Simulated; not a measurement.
# The stack of 1T-SnS2 under 1T-PbBr2, shifted by two thirds of the diagonal under a gate, part 2 of 3

How does the stack of 1T-SnS2 under 1T-PbBr2, shifted by two thirds of the diagonal take up charge from its gate?

Plane-wave DFT, r2SCAN-D4, built-in PAW.

So far. Step 2 (Relaxation): The lattice constant a goes from 3.662 to 3.855 Å.

**3. Gated layer, added electrons 0**

The slab is cut off from its images along the normal. A charged sheet stands for each gate, the layer takes the opposite charge, and a barrier ahead of the sheet keeps electrons from leaking to it. The uncharged case sets the zero; a dense mesh is needed because few carriers fill a small part of the zone.

The cell differs from the one that the last finished run ended in (c 47.024 → 48.536 Å).

input.yaml

```yaml
crystal:
  lattice:
    - [3.8551692071, 0.0, 0.0]
    - [-1.9275846036, 3.3386744692, 0.0]
    - [0.0, 0.0, 48.5360081257]
  atoms:
    - { symbol: S, position: [0.6666666667, 0.3333333333, 0.391461942] }
    - { symbol: Sn, position: [0.0, 0.0, 0.4201879896] }
    - { symbol: S, position: [0.3333333333, 0.6666666667, 0.4489064252] }
    - { symbol: Br, position: [0.3333333333, 0.6666666667, 0.5265307075] }
    - { symbol: Pb, position: [0.6666666667, 0.3333333333, 0.5675392298] }
    - { symbol: Br, position: [0.0, 0.0, 0.608538058] }
  periodic: [true, true, false]
  symmetry: { detect: true }
kpoints:
  mp_grid: { grid: [36, 36, 1] }
  band_path:
    path: [[0, 0, 0], [0.5, 0, 0], [0.33333333, 0.33333333, 0], [0, 0, 0]]
    npoints: 16
hamiltonian:
  xc: r2scan
  dispersion: d4
scf:
  occupations: { method: fermi_dirac, width: 0.05 }
  convergence: { dr2_threshold: 1.0e-10 }
output:
  forces: true
  eigenvalues: true
  dos: { projected: true, e_range: [-3, 3], de: 0.01 }
  write_potential: true
  write_density: true
  volumetric_format: npy
  elf: true
external_charges:
  - { charge: 0, barrier: 10, axis: 3, height: 32.036, sigma: 0.25 }
```

Launch:

```
$ dft run input.yaml --threads 8 --pin off --max-ram 12288MiB --backend cpu --events-out ev --progress --plain --runs-dir out
```

Numbers of over 12 decimals in the logs are rounded to 6 here.

Output:

```text
[...]
Crystal: 6 atoms, lattice volume = 624.714 Å³
Basis set: ecut = 500 eV, 15651 PW (Γ), exchange–correlation on 120×120×1440 points (64 copies of the dense FFT grid, shifted against one another)
Bands: 33, of which v1, the nominal top of the filled ones, is band 27 counted from 1 (26 counted from 0)
Symmetry: 6 space group operations
[...]
k-points: 127 of 1296 (time reversal used)
[...]
SCF iter   1: F=—  HF=-25361.243819 eV  |F-HF|=—  |Δ(HF+E_count)|=         —  Δρ=2.81e-3  dr2=8.09e-2  dr2_τ=1.92e-2  ethr=1.77e-3  ⟨swp⟩=20.2  Hψ=38559  notcnv=0
[...]
SCF iter  14: F=-25361.265086 eV  HF=-25361.265086 eV  |F-HF|=1.53e-10  |Δ(HF+E_count)|=  1.82e-11  Δρ=1.84e-8  dr2=2.21e-12  dr2_τ=1.75e-13  ethr=1.00e-12  ⟨swp⟩=8.5  Hψ=25734  notcnv=0
SCF 1 converged in 14 iterations: F = -25361.265086 eV  dr2 = 2.21e-12
[...]
NSCF: frozen V_eff on 49 k-points
[...]
SCF converged after 14 iterations
Free energy (F): -25361.265086 eV
[...]
Internal energy: -25361.265086 eV  (E = F + TS)
E sigma→0 (E₀):  -25361.265086 eV
Entropy (-TS):   -0.000000 eV (-0.000 meV/atom)
Fermi energy:    -5.984848 eV
[...]
--- Forces (eV/Å), atoms and charges each counted from 1 ---
  atom   1  S      0.00000000    -0.00000000    -0.00004259
  atom   2  Sn     0.00000000    -0.00000000    -0.00104894
  atom   3  S      0.00000000     0.00000000     0.00089531
  atom   4  Br    -0.00000000     0.00000000     0.00077726
  atom   5  Pb    -0.00000000     0.00000000    -0.00713935
  atom   6  Br     0.00000000    -0.00000000    -0.09154686
  external charge   1     0.00000000     0.00000000     0.09812877
  max |Σ_I F_I| component, the external charges' with the atoms': 2.36e-5 eV/Å
--- Band table (eV; the first three rows and the last of 127) ---
  k-point 0: bands = [... 23 lower, -7.5867, -7.5035, -7.5035, -6.9399, -5.0758, -3.3814, -2.8104, -1.7598, ... 2 higher]
  k-point 1: bands = [... 23 lower, -7.5440, -7.5297, -7.5055, -6.9147, -5.0360, -3.3372, -2.7780, -1.7675, ... 2 higher]
  k-point 2: bands = [... 23 lower, -7.5388, -7.5060, -7.4969, -6.8550, -4.9290, -3.2139, -2.6857, -1.7828, ... 2 higher]
  k-point 126: bands = [... 23 lower, -8.6867, -7.5234, -7.4632, -7.4285, -4.1507, -3.3464, -3.3421, -1.0639, ... 2 higher]
```

It took 2.4 min on 8 threads of Arm Neoverse V2, shared host; peak memory 4.1 GiB; 19 min of CPU time.

This step gave:

```yaml
gap_along_the_path: 1.344 eV
smallest_direct_gap_along_the_path: 1.864 eV
gap_the_smaller_of_path_and_mesh: 1.341 eV
potential_beyond_the_upper_barrier_and_gate_less_the_barrier_from_the_fermi_level: 5.928 eV
```

Running mean over a fixed 2.6 Å (it still follows the layers) of the planar mean; beyond a gate it holds the 10 eV model barrier. The electron's electrostatic potential energy less the Fermi level by z:

```csv
z (Å),electron's electrostatic potential energy less the Fermi level (eV)
4,6.04
6,6.04
8,6.04
10,6.04
12,6.04
14,6.04
16,6.02
18,2.09
20,-3.87
22,-1.21
24,3.84
26,-4.04
28,-5.52
30,-0.749
32,10.7
34,15.9
36,15.9
38,15.9
40,15.9
42,15.9
44,15.9
```

The density of states has structure finer than the step of the table below, so its rows give means over 0.2 eV, whole bins alone (the curve runs from -3 to 2.62 eV). Peaks (eV: height): -2.91: 18.5, -2.70: 13.8, -2.64: 18.3, -1.68: 10.1, -1.48: 15.6, -1.39: 12.3, -1.29: 12.9.

Density of states against energy, zero at the Fermi level of the run, which the smearing sets inside the gap; means over each step:

```
energy (eV)  density of states (states/eV a cell)
       -2.8                                  7.18
       -2.6                                  8.40
       -2.4                                  4.45
       -2.2                                  4.08
       -2.0                                  4.73
       -1.8                                  7.15
       -1.6                                  7.92
       -1.4                                  10.9
       -1.2                                  4.94
       -1.0                                  1.67
       -0.8                                  2.42
       -0.6                                     0
       -0.4                                     0
       -0.2                                     0
        0.0                                     0
        0.2                                     0
        0.4                                     0
        0.6                                 0.264
        0.8                                 0.874
        1.0                                  1.14
        1.2                                  1.44
        1.4                                  2.18
        1.6                                  3.34
        1.8                                 0.764
        2.0                                 0.220
        2.2                                  1.98
        2.4                                  2.38
```

Projected DOS per atom over height of the atomic layer and energy from the Fermi level. Layers: S Sn S Br Pb Br from below.

Ten even steps from '0' (0.00 states/eV) to '9' (3.32 states/eV), each cell a mean:
```
000141
000131
000000
111000
232000
111000
010000
000000
000000
000000
000000
000000
000000
000212
101101
909313
808304
403505
101404
101404
302818
313506
```
Columns: height of the atomic layer (Å) from 19 to 29.5 (not evenly spaced); rows upwards: energy from the Fermi level (eV) from -2.98 to 2.62.

The electronic bands at the labelled points (eV, zero at the Fermi level of the run, which the smearing sets inside the gap):

```csv
point,band 24,band 25,band 26,band 27,band 28,band 29,band 30,band 31
Γ,-1.60,-1.52,-1.52,-0.96,0.91,2.60,3.17,4.22
halfway,-1.74,-1.42,-1.39,-0.93,1.38,2.81,3.85,4.37
M,-1.94,-1.78,-1.49,-1.38,0.63,2.07,3.97,4.14
halfway,-2.44,-1.68,-1.50,-1.29,1.35,2.29,3.37,4.60
K,-2.70,-1.54,-1.48,-1.44,1.83,2.64,2.64,4.92
halfway,-2.14,-1.87,-1.28,-0.89,1.64,2.88,3.88,4.39
Γ,-1.60,-1.52,-1.52,-0.96,0.91,2.60,3.17,4.22
```

Force by atom:

```csv
atom,x (eV/Å),y (eV/Å),z (eV/Å),size
S1,0.0000,0.0000,0.0000,0.0000
Sn2,0.0000,0.0000,-0.0010,0.0010
S3,0.0000,0.0000,0.0009,0.0009
Br4,0.0000,0.0000,0.0008,0.0008
Pb5,0.0000,0.0000,-0.0071,0.0071
Br6,0.0000,0.0000,-0.0915,0.0915
```

ELF in the ca plane at fractional y = 0.000, with atoms of Sn and Br within 0.2 Å of it. It is the smooth field of the valence electrons, not physical close to the nuclei.

Ten even steps from '0' (0.00) to '9' (0.88), each cell a mean:
```
01221001221000000000000000279611798620000000
12322222232100000012210001148988997520000000
45542223455420001356642122225899985310000000
77763224677752003688863233321355531000000000
88763114778862003789973234421000000000000000
77763124678762003789873234321122110000000000
66653224666541002578752123213688764100000000
23432222343210000234421111137999997410000000
01222012221000000000000000269855998520000000
01220001220000000000000000379500598630000000
```
Columns run along c (16.0 Å, from fractional 0.38 to 0.71 of the cell), rows up along a (3.9 Å). Atoms in or near the plane, at fractional coordinates: Sn at (0.42, 0.00), Br at (0.61, 0.00).

Valence density in the ca plane at fractional y = 0.000, with atoms of Sn and Br within 0.2 Å of it. It is the smooth field of the valence electrons, not physical close to the nuclei.

Values in units of 1e0 e/Å³, 6 rows by 16 columns, each cell a mean:
```
0.0 0.0 0.0 0.1 4.0 2.8 0.1 0.0 0.0 0.0 0.0 0.0 0.1 0.8 0.9 0.1
0.0 0.0 0.0 0.2 0.4 0.4 0.1 0.0 0.0 0.1 0.1 0.1 0.2 0.4 0.4 0.0
0.0 0.0 0.1 0.3 0.2 0.2 0.2 0.1 0.0 0.2 0.3 0.3 0.3 0.1 0.1 0.0
0.0 0.0 0.1 0.2 0.2 0.2 0.2 0.0 0.0 0.2 0.3 0.2 0.2 0.1 0.1 0.0
0.0 0.0 0.0 0.2 0.8 0.6 0.1 0.0 0.0 0.1 0.1 0.1 0.1 0.6 0.6 0.1
0.0 0.0 0.0 0.1 6.0 4.2 0.1 0.0 0.0 0.0 0.0 0.0 0.2 0.8 0.8 0.2
```
Columns run along c (16.0 Å, from fractional 0.32 to 0.65 of the cell), rows up along a (3.9 Å). Atoms in or near the plane, at fractional coordinates: Sn at (0.42, 0.00), Br at (0.61, 0.00).

Electrostatic potential energy in the ca plane at fractional y = 0.000, with atoms of Sn and Br within 0.2 Å of it. With pseudopotentials it is smooth inside the atoms' cores, unlike the true potential.

Ten even steps from '0' (-21 eV) to '9' (0 eV), each cell a mean:
```
99999999999999999998730898027899999999999888
99999999999999999998750020057899999999999887
99999999999999999998875212578899999999888876
99999999999999999998777767777899999998777765
99999999999999999987677888776789999987667753
99999999999999999987777777777789999987777754
99999999999999999998876555677899999998888765
99999999999999999998863000268899999999998877
99999999999999999998740374037899999999999888
99999999999999999998721999126899999999999888
```
Columns run along c (16.0 Å, from fractional 0.24 to 0.57 of the cell; values clipped at the 3rd and 97th percentile), rows up along a (3.9 Å). Atoms in or near the plane, at fractional coordinates: Sn at (0.42, 0.00).

The gap, the smaller of path and mesh, is 1.341 eV.

**4. Gated layer, added electrons 3×10¹³ per cm²**

input.yaml, the sections that differ from step 3:

```yaml
total_charge: -0.038613
kpoints:
  mp_grid: { grid: [36, 36, 1] }
output:
  forces: true
  eigenvalues: true
  write_potential: true
  write_density: true
  volumetric_format: npy
external_charges:
  - { charge: 0, barrier: 10, axis: 3, height: 32.036, sigma: 0.25 }
  - { charge: 0.038613, axis: 3, height: 33.536, sigma: 0.33 }
# crystal, hamiltonian, scf: as in step 3
```

Output:

```text
[...]
Crystal: 6 atoms, lattice volume = 624.714 Å³
Basis set: ecut = 500 eV, 15651 PW (Γ), exchange–correlation on 120×120×1440 points (64 copies of the dense FFT grid, shifted against one another)
Bands: 34, of which v1, the nominal top of the filled ones, is band 27 counted from 1 (26 counted from 0)
Symmetry: 6 space group operations
[...]
k-points: 127 of 1296 (time reversal used)
[...]
SCF iter   1: F=—  HF=-25361.618409 eV  |F-HF|=—  |Δ(HF+E_count)|=         —  Δρ=4.52e-3  dr2=1.92e0  dr2_τ=2.27e-2  ethr=1.77e-3  ⟨swp⟩=21.7  Hψ=41321  notcnv=0
[...]
SCF iter  16: F=-25361.420043 eV  HF=-25361.420043 eV  |F-HF|=3.64e-11  |Δ(HF+E_count)|=  1.02e-10  Δρ=3.46e-8  dr2=2.72e-11  dr2_τ=3.79e-13  ethr=1.00e-12  ⟨swp⟩=23.8  Hψ=39100  notcnv=0
SCF 1 converged in 16 iterations: F = -25361.420043 eV  dr2 = 2.72e-11
[...]
SCF converged after 16 iterations
Free energy (F): -25361.420043 eV
[...]
Internal energy: -25361.415960 eV  (E = F + TS)
E sigma→0 (E₀):  -25361.418002 eV
Entropy (-TS):   -0.004083 eV (-0.681 meV/atom)
Fermi energy:    -3.969092 eV
[...]
--- Forces (eV/Å), atoms and charges each counted from 1 ---
  atom   1  S      0.00000000     0.00000000     0.01265589
  atom   2  Sn    -0.00000000     0.00000000    -0.09209637
  atom   3  S     -0.00000000     0.00000000     0.09451090
  atom   4  Br    -0.00000000     0.00000000     0.10800962
  atom   5  Pb    -0.00000000     0.00000000    -0.27057048
  atom   6  Br     0.00000000    -0.00000000     0.04484993
  external charge   1     0.00000000     0.00000000     0.11309616
  external charge   2     0.00000000     0.00000000    -0.01047734
  max |Σ_I F_I| component, the external charges' with the atoms': 2.17e-5 eV/Å
--- Band table (eV; the first three rows and the last of 127) ---
  k-point 0: bands = [... 23 lower, -6.5914, -6.2193, -6.2193, -6.0470, -3.7249, -2.4471, -2.0040, -0.7311, ... 3 higher]
  k-point 1: bands = [... 23 lower, -6.6276, -6.2418, -6.1972, -6.0348, -3.6840, -2.4147, -1.9599, -0.7941, ... 3 higher]
  k-point 2: bands = [... 23 lower, -6.6594, -6.3056, -6.1493, -6.0149, -3.5740, -2.3223, -1.8365, -0.9661, ... 3 higher]
  k-point 126: bands = [... 23 lower, -8.3022, -7.0933, -6.1473, -6.1248, -3.0177, -2.9708, -2.7585, -0.6913, ... 3 higher]
```

Wall time 2.3 min (8 threads); peak memory 4.2 GiB; 18 min of CPU time.

This step gave:

```
energy at zero smearing                                                             : -25361.4180 eV
potential beyond the upper barrier and gate, less the barrier, from the Fermi level : 2.511 eV
```

Force by atom:

```
atom  x (eV/Å)  y (eV/Å)  z (eV/Å)   size
  S1     0.000     0.000     0.013  0.013
 Sn2     0.000     0.000    -0.092  0.092
  S3     0.000     0.000     0.095  0.095
 Br4     0.000     0.000     0.108  0.108
 Pb5     0.000     0.000    -0.271  0.271
 Br6     0.000     0.000     0.045  0.045
```

Against the uncharged case this takes +3.42 V.

**5. Gated layer, added electrons -3×10¹³ per cm²**

input.yaml: that of step 4 with these lines changed.

```diff
@@ -14,3 +14,3 @@
   symmetry: { detect: true }
-total_charge: -0.038613
+total_charge: 0.038613
 kpoints:
@@ -31,2 +31,2 @@
   - { charge: 0, barrier: 10, axis: 3, height: 32.036, sigma: 0.25 }
-  - { charge: 0.038613, axis: 3, height: 33.536, sigma: 0.33 }
+  - { charge: -0.038613, axis: 3, height: 33.536, sigma: 0.33 }
```

Output:

```text
[...]
Crystal: 6 atoms, lattice volume = 624.714 Å³
Basis set: ecut = 500 eV, 15651 PW (Γ), exchange–correlation on 120×120×1440 points (64 copies of the dense FFT grid, shifted against one another)
Bands: 33, of which v1, the nominal top of the filled ones, is band 27 counted from 1 (26 counted from 0)
Symmetry: 6 space group operations
[...]
k-points: 127 of 1296 (time reversal used)
[...]
--- Band table (eV; the first three rows and the last of 127) ---
  k-point 0: bands = [... 23 lower, -8.4744, -8.3071, -8.3071, -7.7525, -5.9864, -4.2935, -3.6167, -2.6722, ... 2 higher]
  k-point 1: bands = [... 23 lower, -8.4328, -8.3384, -8.3103, -7.7263, -5.9467, -4.2493, -3.5846, -2.6798, ... 2 higher]
  k-point 2: bands = [... 23 lower, -8.4345, -8.3891, -8.3197, -7.6652, -5.8400, -4.1260, -3.4931, -2.6946, ... 2 higher]
  k-point 126: bands = [... 23 lower, -9.4755, -8.4232, -8.3714, -8.2474, -5.0620, -4.1519, -4.1497, -1.8755, ... 2 higher]
[key lines of the parts left out:]
SCF converged after 15 iterations
Free energy (F): -25360.981752 eV
Fermi energy:    -7.429576 eV
```

Wall time 2.3 min (8 threads); peak memory 4.1 GiB.

Against the uncharged case this takes -2.36 V.

**6. Gated layer, added electrons 8×10¹³ per cm²**

input.yaml: that of step 5 with these lines changed.

```diff
@@ -14,3 +14,3 @@
   symmetry: { detect: true }
-total_charge: 0.038613
+total_charge: -0.102969
 kpoints:
@@ -31,2 +31,2 @@
   - { charge: 0, barrier: 10, axis: 3, height: 32.036, sigma: 0.25 }
-  - { charge: -0.038613, axis: 3, height: 33.536, sigma: 0.33 }
+  - { charge: 0.102969, axis: 3, height: 33.536, sigma: 0.33 }
```

Output:

```text
[...]
Crystal: 6 atoms, lattice volume = 624.714 Å³
Basis set: ecut = 500 eV, 15651 PW (Γ), exchange–correlation on 120×120×1440 points (64 copies of the dense FFT grid, shifted against one another)
Bands: 34, of which v1, the nominal top of the filled ones, is band 27 counted from 1 (26 counted from 0)
Symmetry: 6 space group operations
[...]
k-points: 127 of 1296 (time reversal used)
[...]
--- Band table (eV; the first three rows and the last of 127) ---
  k-point 0: bands = [... 23 lower, -4.9930, -4.6187, -4.6187, -4.4946, -2.1360, -1.2354, -0.4046, 0.5190, ... 3 higher]
  k-point 1: bands = [... 23 lower, -5.0291, -4.6451, -4.5968, -4.4798, -2.0947, -1.2028, -0.3605, 0.4538, ... 3 higher]
  k-point 2: bands = [... 23 lower, -5.1186, -4.7127, -4.5493, -4.4603, -1.9836, -1.1101, -0.2371, 0.2768, ... 3 higher]
  k-point 126: bands = [... 23 lower, -7.0172, -5.8802, -4.5648, -4.5265, -1.7905, -1.7416, -1.1746, 0.5257, ... 3 higher]
[key lines of the parts left out:]
SCF converged after 21 iterations
Free energy (F): -25361.483872 eV
Fermi energy:    -2.356285 eV
```

It took 2.5 min on 8 threads; peak memory 4.2 GiB; 20 min of CPU time.

Against the uncharged case this takes +6.64 V.

**7. Gated layer, added electrons -8×10¹³ per cm²**

input.yaml: that of step 6 with these lines changed.

```diff
@@ -14,3 +14,3 @@
   symmetry: { detect: true }
-total_charge: -0.102969
+total_charge: 0.102969
 kpoints:
@@ -31,2 +31,2 @@
   - { charge: 0, barrier: 10, axis: 3, height: 32.036, sigma: 0.25 }
-  - { charge: 0.102969, axis: 3, height: 33.536, sigma: 0.33 }
+  - { charge: -0.102969, axis: 3, height: 33.536, sigma: 0.33 }
```

Output:

```text
[...]
Crystal: 6 atoms, lattice volume = 624.714 Å³
Basis set: ecut = 500 eV, 15651 PW (Γ), exchange–correlation on 120×120×1440 points (64 copies of the dense FFT grid, shifted against one another)
Bands: 33, of which v1, the nominal top of the filled ones, is band 27 counted from 1 (26 counted from 0)
Symmetry: 6 space group operations
[...]
k-points: 127 of 1296 (time reversal used)
[...]
--- Band table (eV; the first three rows and the last of 127) ---
  k-point 0: bands = [... 23 lower, -9.9599, -9.6518, -9.6518, -9.1234, -7.4962, -5.8052, -4.9968, -4.1842, ... 2 higher]
  k-point 1: bands = [... 23 lower, -9.9223, -9.6860, -9.6558, -9.0973, -7.4567, -5.7611, -4.9652, -4.1917, ... 2 higher]
  k-point 2: bands = [... 23 lower, -9.8915, -9.7792, -9.6677, -9.0366, -7.3503, -5.6378, -4.8752, -4.2058, ... 2 higher]
  k-point 126: bands = [... 23 lower, -10.8207, -9.9311, -9.8783, -9.6269, -6.5730, -5.5354, -5.5230, -3.2631, ... 2 higher]
[key lines of the parts left out:]
SCF converged after 22 iterations
Free energy (F): -25360.364149 eV
Fermi energy:    -8.867238 eV
```

Run time: 2.7 min. Hardware: 8 threads; peak memory 4.1 GiB; 21 min of CPU time.

Against the uncharged case this takes -5.31 V.

[end of part 2 of 3]

[Logs are printed without paths, hosts, clocks, repeated set-up lines and the standing remarks that a program may print on its own settings, such as how far it seeks lower states.]

[Hosts, paths, dates, database ids (printed as entryN), source tags and the programs' standing remarks are cut or masked in the printed files.]

[Maps of the electrostatic potential energy from the program leave out the sawtooth potential of an applied field or a dipole correction, so their vacuum need not be flat; planar profiles and work functions include it.]
